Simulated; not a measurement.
## SnSe2 monolayer (2H): a soft mode frozen in

Which phase does SnSe2 monolayer (2H) fall into along its unstable mode, and how much energy does it gain?

Main program and level: unnamed code; DFT PBE, scalar-relativistic, plane waves, PAW; PAW set soft_1.

### Step 1. Set-up

The cell holds 3 atoms: 1 Sn and 2 Se. Its edges and angles: a = 3.794 Å, b = 3.794 Å, c = 30.460 Å, α = 90.0°, β = 90.0°, γ = 120.0°. It derives from SnSe2. Vacuum lies along c.

### Step 2. Response at finite wavevector

The cell comes from relaxations at this level that are not shown. Stability and thermal properties need the whole zone. Linear response on a 3×3×1 q mesh gives force constants as far as a supercell of that size would.

File input.yaml:

```yaml
crystal:
  lattice:
    - [3.7941949, 0.0, 0.0]
    - [-1.89709745, 3.2858691703, 0.0]
    - [0.0, 0.0, 30.46]
  atoms:
    - { symbol: Sn, position: [0.3333333333, 0.6666666667, 0.3282994091] }
    - { symbol: Se, position: [0.6666666667, 0.3333333333, 0.384945277] }
    - { symbol: Se, position: [0.6666666667, 0.3333333333, 0.2716535412] }
  periodic: [true, true, false]
kpoints:
  mp_grid: { grid: [12, 12, 1] }
hamiltonian:
  xc: pbe
  pseudopotentials: { kind: paw, paw: { folder: soft_1 } }
scf:
  occupations: { method: gaussian, width: 0.1 }
output:
  eigenvalues: true
phonons:
  method: dfpt
  qmesh: [3, 3, 1]
  temperatures: { t_max: 1000, t_step: 50 }
  qpath:
    path:
      - [0.0, 0.0, 0.0]
      - [0.5, 0.0, 0.0]
      - [0.33333333, 0.33333333, 0.0]
      - [0.0, 0.0, 0.0]
    npoints: 10
```

Command:

```console
$ dft run input.yaml --threads 4 --pin off --max-ram 16384MiB --backend cpu --events-out ev --progress --plain --runs-dir out
```

Numbers of over 12 decimals in the logs are rounded to 6 here.

Log:

```text
Warning: crystal.symmetry: narrowed to the stabiliser of the run's FFT grids — unitary ops 12 → 6. A phonons.method: dfpt run fills in the rows of the dynamical matrix that it does not solve by its symmetry operations, which is exact only for operations that map its FFT grids onto themselves: filled in by any other, the frequencies could depend on the order in which like atoms are typed, or, by more than the grids' own error, on where the crystal sits among the grids' points. Excluded: 6 operations. The run can therefore solve more perturbations, solve them on more k-points, or both, and cost more. [rest of the remark cut]
Engine: dft, aarch64-unknown-linux-gnu
Pseudopotentials: kind: paw
Pseudopotential: Sn, paw, valence charge 14, recommended cutoff 420 eV (normal), soft_1/Sn.paw
Pseudopotential: Se, paw, valence charge 16, recommended cutoff 420 eV (normal), soft_1/Se.paw
Functional definition: PBE
  parameter kappa = 0.804
  parameter beta = 0.066725
  exchange = pbe_x(kappa = kappa, mu = beta*pi^2/3)
  correlation = pbe_c(beta = beta)
Crystal: 3 atoms, lattice volume = 379.752 Å³
Basis set: ecut = 420 eV, 7445 PW (Γ), exchange–correlation on 54×54×432 points (8 copies of the dense FFT grid, shifted against one another)
Bands: 28, of which v1, the nominal top of the filled ones, is band 23 counted from 1 (22 counted from 0)
Symmetry: 12 space group operations
k-points: 19 of 144 (irreducible under 6 space group operations, time reversal used)
Non-local potential: Sn, projectors of the file, l = 0: 2, l = 1: 2, l = 2: 2, l = 3: 1
Non-local potential: Se, projectors of the file, l = 0: 2, l = 1: 2, l = 2: 3, l = 3: 1
PAW form: soft (Blöchl's): semilocal exchange-correlation on the pseudo side does not see the compensation charge
PAW one-centre angular grid: Sn, 590 points (default); XC on 64 Gauss nodes
PAW one-centre angular grid: Se, 590 points (default); XC on 64 Gauss nodes
Initial density: superposition of atomic densities (neutral atoms: chi_scale 0, normalization atom)
Initial wavefunctions: pseudopotential atomic-orbital guess
Functional: x = pbe(κ = 0.804, μ = 0.219515), c = pbe(β = 0.066725)
iter 1 solved again at ethr=2.96e-3 eV; its pass at ethr=3.10e-3 eV (dr2=1.36e0 eV) is discarded
SCF iter   1: F=—  HF=-16963.075067 eV  |F-HF|=—  |Δ(HF+E_count)|=         —  Δρ=1.40e-2  dr2=1.38e0  ethr=2.96e-3  ⟨swp⟩=1.1  Hψ=4119  notcnv=0
preconditioner: auto → Resta (q_TF=auto, 1.919 Å⁻¹)  ε∞=1.6  [insulator: Δε(μ)=0.372 eV  Ē_g=9.545 eV  σ=0.100 eV  W_gap=0.99  n_scr=24 (ndim 8)  ℏωp=7.6 eV  f_vac=0.762  D(μ)=0.01/eV (n_scr^D=0)  ε∞_Penn≈1.6  vacuum switching on, ρ_ref=6.6e-3 e/Å³]
SCF iter   2: F=—  HF=-16962.734681 eV  |F-HF|=—  |Δ(HF+E_count)|=   3.40e-1  Δρ=6.01e-3  dr2=2.14e-1  ethr=2.96e-3  ⟨swp⟩=4.2  Hψ=1011  notcnv=0
preconditioner: auto → LDOS  [insulator: Δε(μ)=0.145 eV  Ē_g=9.278 eV  σ=0.100 eV  W_gap=0.53  n_scr=24 (ndim 8)  ℏωp=7.6 eV  f_vac=0.764  D(μ)=0.78/eV (n_scr^D=4)  ε∞_Penn≈1.7  β→1.0]
SCF iter   3: F=—  HF=-16962.712071 eV  |F-HF|=—  |Δ(HF+E_count)|=   2.26e-2  Δρ=2.62e-3  dr2=8.26e-2  ethr=4.65e-4  ⟨swp⟩=4.2  Hψ=1423  notcnv=0  defer=15
SCF iter   4: F=—  HF=-16962.696328 eV  |F-HF|=—  |Δ(HF+E_count)|=   1.57e-2  Δρ=6.95e-4  dr2=4.09e-3  ethr=1.79e-4  ⟨swp⟩=3.3  Hψ=850  notcnv=0  defer=15
SCF iter   5: F=—  HF=-16962.695790 eV  |F-HF|=—  |Δ(HF+E_count)|=   5.38e-4  Δρ=1.51e-4  dr2=5.40e-5  ethr=8.89e-6  ⟨swp⟩=3.2  Hψ=867  notcnv=0  defer=15
SCF iter   6: F=—  HF=-16962.695819 eV  |F-HF|=—  |Δ(HF+E_count)|=   2.87e-5  Δρ=5.21e-5  dr2=6.70e-6  ethr=1.17e-7  ⟨swp⟩=3.3  Hψ=1138  notcnv=0  defer=15
SCF iter   7: F=—  HF=-16962.695830 eV  |F-HF|=—  |Δ(HF+E_count)|=   1.06e-5  Δρ=7.16e-6  dr2=1.32e-7  ethr=1.46e-8  ⟨swp⟩=3.9  Hψ=1142  notcnv=0  defer=15
SCF iter   8: F=—  HF=-16962.695869 eV  |F-HF|=—  |Δ(HF+E_count)|=   3.90e-5  Δρ=1.65e-6  dr2=7.22e-9  ethr=2.88e-10  ⟨swp⟩=3.7  Hψ=1278  notcnv=0  defer=15
SCF iter   9: F=—  HF=-16962.695869 eV  |F-HF|=—  |Δ(HF+E_count)|=   1.85e-8  Δρ=4.58e-7  dr2=7.19e-10  ethr=1.57e-11  ⟨swp⟩=3.0  Hψ=914  notcnv=0  defer=15
SCF iter  10: F=—  HF=-16962.695869 eV  |F-HF|=—  |Δ(HF+E_count)|=  6.55e-11  Δρ=7.87e-8  dr2=2.45e-11  ethr=1.56e-12  ⟨swp⟩=3.4  Hψ=998  notcnv=0  defer=15
SCF iter  11: F=-16962.695869 eV  HF=-16962.695869 eV  |F-HF|=9.46e-11  |Δ(HF+E_count)|=  1.67e-10  Δρ=9.18e-9  dr2=4.89e-13  ethr=1.00e-12  ⟨swp⟩=18.7  Hψ=3781  notcnv=0
SCF 1 converged in 11 iterations: F = -16962.695869 eV  dr2 = 4.89e-13
  greatest PAW one-centre occupation: 1.000 electrons in one spin orbital (limit 2), on the Se atom at site 2 (counted from 0), in its partial waves of l = 2
NSCF: frozen V_eff on 19 k-points
WARN: eigensolver did not converge in 19 slots of this pass, the one above among them; of largest residual over every band (k=16): 1 band(s) unlocked (lowest unlocked band 27, counted from 0; max residual 4.32e-2 eV among the unlocked bands, 4.32e-2 eV over every band); of lowest unlocked band (k=0): band 27
NSCF: frozen V_eff on 43 k-points
DFPT response loops at q = (0, 0, 0) (fractional): preconditioner auto → none (partly filled bands, converged f_vac=0.765); β = 0.50; Broyden in place of MSR1
NSCF: frozen V_eff on 156 k-points
DFPT response loops at q = (0, 0.333333, 0) (fractional): mixed as the last ones told, above
NSCF: frozen V_eff on 156 k-points
DFPT response loops at q = (0.333333, 0.333333, 0) (fractional): mixed as the last ones told, above
SCF converged after 11 iterations
Free energy (F): -16962.695869 eV
Harris-Foulkes:  -16962.695869 eV  (|F-HF|=9.46e-11)
Internal energy: -16962.692433 eV  (E = F + TS)
E sigma→0 (E₀):  -16962.694151 eV
Entropy (-TS):   -0.003436 eV (-1.145 meV/atom)
Fermi energy:    -5.630714 eV
--- Per-component energies (eV) ---
  E_band       = -1503.643204
  E_kinetic    = 387.968728
  E_local      = -96599.422652  (includes V_loc(G=0)·N_el)
  E_nonlocal   = -563.622582
  E_hartree    = 48116.531035
  E_xc         = -294.273994
  E_vxc        = -258.680410  (∫ρ·V_xc dr)
  E_paw        = -8631.542365  (= ΣΔE_a)
  E_vpaw       = -702.947840  (= ΣTr[D̂ρ^β])
  E_aug_tail   = -0.000443  (compensation charges beyond the density's cutoff)
  E_ewald      = 40621.669842
  E_smearing   = -0.003436  (= −TS)
  E_closure    = 0.000000  (closes the sum)
  Σ components = -16962.695869   (vs F -16962.695869, Δ=0.00e0)
--- Band table (eV; the first three rows and the last of 19) ---
  k-point 0: bands = [... 19 lower, -6.4592, -6.4592, -5.6543, -5.6543, -5.1513, -2.1124, -1.5615, -1.5615, ... 1 higher]
  k-point 1: bands = [... 19 lower, -7.1121, -6.5941, -6.0575, -5.7092, -4.6856, -1.8724 (-1.8724°), -1.7108 (-1.7108°), -1.4129, ... 1 higher]
  k-point 2: bands = [... 19 lower, -7.4919, -6.9208, -6.6825, -5.8522, -4.3392, -2.3351, -1.0983 (-1.0982°), -1.0459, ... 1 higher]
  k-point 18: bands = [... 19 lower, -9.2776, -8.9907, -7.9517, -5.9865, -4.8199, -3.2363, 0.0239, 0.1388, ... 1 higher]
  ° read free of the cell's end (the report's vacuum.weakly_bound_levels)
--- Phonons (Γ-DFPT): 6 representative perturbations + reference (Σ response iterations 22) ---
  ASR residual: 9.234e-5 → 0.000e0 eV/Å²; symmetrization residual: 2.965e-5 eV/Å²
  The last average, over the group as it would stand without the narrowing to the FFT grids, took up to 6.280e-6 eV/Å² of the zone centre's force constants
  ASR residual per site (eV/Å²): 9.23e-5 1.13e-5 2.31e-5
  Γ frequencies (cm⁻¹): -85.33 -85.33 0.00 0.00 0.00 130.19 130.19 199.13 229.71
--- Phonons (arbitrary-q DFPT): 3 irreducible q on the 3×3×1 mesh ---
  q = [0.0000, 0.0000, 0.0000] (star 1, of the zone-centre solve; hermiticity 4.51e-6, symmetrization 4.15e-12, taken by the last average 4.78e-7): -85.33 -85.33 -0.00 0.00 0.00 130.19 130.19 199.13 229.71
  q = [0.0000, 0.3333, 0.0000] (star 6, 9 solved perturbations on 78 of 144 k-point pairs; hermiticity 3.45e-6, symmetrization 4.27e-10, taken by the last average 1.25e-6): -66.83 11.87 62.47 104.33 121.47 130.50 163.22 163.72 205.78
  q = [0.3333, 0.3333, 0.0000] (star 2, 6 solved perturbations in 327 linear systems a pass and spin channel, the states on 78 of 144 k-point pairs; hermiticity 4.40e-6, symmetrization 7.29e-7, taken by the last average 1.72e-6): 40.61 102.33 108.53 112.71 117.88 130.90 139.86 150.08 201.61
  sum rule: each row above includes the acoustic sum rule's correction from the zone centre's row sums; it moved no ω² by more than (0.46 cm⁻¹)²
  mesh force constants: q→R imaginary residual 0.00e0; ASR residual 9.234e-5 → 0.000e0 eV/Å²; symmetrization residual 7.994e-15 eV/Å²
  interpolated dispersion: 31 rows × 9 modes
  density of states and harmonic sums: on the 21×21×1 q-mesh, interpolated from the force constants of a 3×3×1 supercell (no non-analytic term)
  largest difference from the sums on the solved wave vectors: F 3.11e-2 eV, S 3.49e-5 and C_V 3.56e-6 eV/K
  zero-point energy: 0.059967 eV/cell   skipped modes (ω ≤ 0): 62, of them read as no rigid motion or as one in doubt: 59 (1.202e0 modes/cell left out, lowest -85.33 cm⁻¹)   left out of the sums: 1.34e-1 of the cell's modes: C_V's classical limit lies that fraction below 3 k_B per atom; for a crystal, a wire or a layer, F and S can be off by more, and a phonons.interpolated_qmesh denser along its periods is the remedy for the sampling
```

It took 7.5 min on 4 threads of Arm Neoverse V1, shared host; peak memory 2.3 GiB.

Reading the cycles: dr2 is the Hartree energy of the density residual (eV), the measure of convergence; HF is the Harris–Foulkes estimate of the energy, which meets the free energy F at convergence.

This step gave:

```
gap on the k-mesh                                       : 0.02475 eV
sum-rule residual before enforcement                    : 9.23e-5 eV/Å²
lowest frequency on the path                            : -85.33 cm⁻¹
point group                                             : -6m2
highest frequency on the path or at a solved wavevector : 229.7 cm⁻¹
area per atom                                           : 4.156 Å²
highest optical mode at the zone centre (no LO-TO term) : 229.7 cm⁻¹
lowest optical zone-centre mode                         : -85.33 cm⁻¹
lowest mode on the q mesh (acoustic modes at Γ apart)   : -85.33 cm⁻¹
```

Frequencies (cm⁻¹) solved at each irreducible wavevector; negative means imaginary. Frequencies by wavevector, by row:

```
q in reciprocal lattice units  star  mode 1  mode 2  mode 3  mode 4  mode 5  mode 6  mode 7  mode 8  mode 9
                        0 0 0     1   -85.3   -85.3       0       0       0   130.2   130.2   199.1   229.7
                   0 0.3333 0     6   -66.8    11.9    62.5   104.3   121.5   130.5   163.2   163.7   205.8
              0.3333 0.3333 0     2    40.6   102.3   108.5   112.7   117.9   130.9   139.9   150.1   201.6
```

Interpolated from a 3×3×1 q mesh, without the LO-TO term. The phonon branches at the labelled points (cm⁻¹):

```
  point  branch 1  branch 2  branch 3  branch 4  branch 5  branch 6  branch 7  branch 8  branch 9
      Γ       -85       -85         0         0         0       130       130       199       230
halfway       -74       -24        53        74        96       132       158       186       203
      M       -57        27        69       124       128       145       151       159       209
halfway       -30        65        87       118       133       136       148       153       205
      K        41       102       108       113       118       131       140       150       202
halfway       -66        24        66        84       103       136       159       174       203
      Γ       -85       -85         0         0         0       130       130       199       230
```

The phonon branches as a text plot (rows in cm⁻¹):

```
    223 |*****                                             ******
    210 |     **    *****************          *****     **
    197 |***********                 **********     *************
    184 |         **
    171 |           **                              **
    158 |       ********************         ************
    144 |     **        ****************************     ****
    131 |**************************************     *************
    118 |           **  ****************************
    105 |             **             ********  *******
     92 |         ****             ** **   *******    ***
     79 |       ****            *** **       **   ****
     66 |     **    ************   *           ***  *******
     53 |       ****              *                   ***  **
     39 |   ******             ***    *******     **     **
     26 | ******        *******      *              **     *****
     13 | ****        **                                     ***
      0 |*                                                      *
    -13 |           **              *        **
    -26 |         **               *                  ***
    -39 |       **                *            ***
    -52 |     **          ********                **     **
    -66 |           ******                          **     **
    -79 |***********                                  ***********
         Γ                   M           K                      Γ
```

Symmetry leaves 3 wavevectors to solve. The lowest mode among them, the acoustic zeros apart, lies at Γ and is imaginary, 85.3i cm⁻¹, so the energy falls along it.

### Step 3. The mode frozen in, largest atomic shift 0 Å

The mode followed lies at Γ with frequency 85.3i cm⁻¹ and is 2-fold degenerate, the softest among the wavevectors solved. At small amplitude the distorted cell has space group no. 5 by a symmetry search on the positions. The undistorted cell that holds it gives the zero of energy on the same k mesh.

input.yaml, the sections that differ from step 2:

```yaml
output:
  forces: true
  stress: true
  eigenvalues: true
# crystal, kpoints, hamiltonian, scf: as in step 2
# phonons: removed
```

Log:

```text
[...]
Crystal: 3 atoms, lattice volume = 379.752 Å³
Basis set: ecut = 420 eV, 7445 PW (Γ), exchange–correlation on 54×54×432 points (8 copies of the dense FFT grid, shifted against one another)
Bands: 28, of which v1, the nominal top of the filled ones, is band 23 counted from 1 (22 counted from 0)
Symmetry: 12 space group operations
[...]
k-point 1: bands = [... 19 lower, -7.1121, -6.5941, -6.0575, -5.7092, -4.6856, -1.8724 (-1.8724°), -1.7108 (-1.7108°), -1.4129, ... 1 higher]
  k-point 2: bands = [... 19 lower, -7.4919, -6.9209, -6.6825, -5.8523, -4.3392, -2.3352, -1.0983 (-1.0983°), -1.0459, ... 1 higher]
  k-point 18: bands = [... 19 lower, -9.2776, -8.9907, -7.9517, -5.9866, -4.8199, -3.2364, 0.0239, 0.1387, ... 1 higher]
  ° read free of the cell's end (the report's vacuum.weakly_bound_levels)
[key lines of the parts left out:]
SCF converged after 8 iterations
Free energy (F): -16962.695869 eV
Fermi energy:    -5.630744 eV
P = ½ c Tr σ = 0.0019 N/m
```

Elapsed: 6.3 s, on 4 threads; peak memory 0.66 GiB.

Numbers from this step:

```yaml
gap_on_the_k_mesh: 0.02474 eV
energy_from_the_undistorted_cell: 0 meV/atom
```

### Step 4. The mode frozen in, largest atomic shift 0.32 Å

The atoms are moved along the unstable eigenvector, the largest shift by 0.32 Å, with the cell fixed.

input.yaml, the sections that differ from step 3:

```yaml
crystal:
  lattice:
    - [3.7941949, 0.0, 0.0]
    - [-1.89709745, 3.2858691703, 0.0]
    - [0.0, 0.0, 30.46]
  atoms:
    - { symbol: Sn, position: [0.3333333333, 0.6666666667, 0.3282994091] }
    - { symbol: Se, position: [0.7510060347, 0.4176727013, 0.384945277] }
    - { symbol: Se, position: [0.5823272987, 0.2489939653, 0.2716535412] }
  periodic: [true, true, false]
output:
  forces: true
  stress: true
  eigenvalues: true
  write_density: true
  write_potential: true
  elf: true
  volumetric_format: npy
# kpoints, hamiltonian, scf: as in step 3
```

Log:

```text
[...]
Crystal: 3 atoms, lattice volume = 379.752 Å³
Basis set: ecut = 420 eV, 7445 PW (Γ), exchange–correlation on 54×54×432 points (8 copies of the dense FFT grid, shifted against one another)
Bands: 28, of which v1, the nominal top of the filled ones, is band 23 counted from 1 (22 counted from 0)
Symmetry: 2 space group operations
[...]
k-points: 43 of 144 (time reversal used)
[...]
k-point 1: bands = [... 19 lower, -6.8871, -6.4492, -5.9066, -5.5986, -4.4055, -2.0550, -1.3626 (-1.3626°), -1.0067, ... 1 higher]
  k-point 2: bands = [... 19 lower, -7.4746, -6.8554, -6.4154, -5.7736, -4.1028, -2.1198, -1.2806 (-1.2806°), -0.5888, ... 1 higher]
  k-point 42: bands = [... 19 lower, -9.4212, -7.6643, -6.5256, -5.9806, -5.1540, -2.8899, -2.5124, 0.1643, ... 1 higher]
  ° read free of the cell's end (the report's vacuum.weakly_bound_levels)
[key lines of the parts left out:]
SCF converged after 8 iterations
Free energy (F): -16962.801247 eV
Fermi energy:    -5.323767 eV
P = ½ c Tr σ = 1.0253 N/m
```

Run time: 19 s. Hardware: 4 threads; peak memory 0.84 GiB; 75 s of CPU time.

Numbers from this step:

```
gap on the k-mesh                : 0.3377 eV
energy from the undistorted cell : -35.69 meV/atom
```

The energy, extrapolated to zero smearing, is -35.69 meV/atom against the undistorted cell.

### Step 5. Energy along the mode, all amplitudes (two of the runs are shown above)

An imaginary frequency means negative curvature, so the energy should fall and then rise again as anharmonic terms take over.

Numbers from this step:

- depth at the lowest point sampled: 35.69 meV/atom
- largest atomic shift at that point: 0.32 Å

Table of energy from the parent by largest atomic shift:

```
largest atomic shift (Å)  energy from the parent (meV/atom)
                   0.000                                  0
                   0.040                              -1.14
                   0.080                              -4.44
                   0.140                              -12.4
                   0.220                              -25.0
                   0.320                              -35.7
                   0.450                              -28.3
                   0.600                               23.3
```

Displacement at unit largest shift by atom:

```
atom   x (Å)   y (Å)  z (Å)   size
 Sn1   0.000   0.000  0.000  0.000
 Se2   0.500   0.866  0.000  1.000
 Se3  -0.500  -0.866  0.000  1.000
```

The lowest of the steps tried is at 0.32 Å, 35.7 meV/atom below the parent; the bottom of the well need not coincide with a step.

[end of part 1 of 3]

[Logs are printed without paths, hosts, clocks, repeated set-up lines and the standing remarks that a program may print on its own settings, such as how far it seeks lower states.]

[Hosts, paths, dates, database ids (printed as entryN), source tags and the programs' standing remarks are cut or masked in the printed files.]
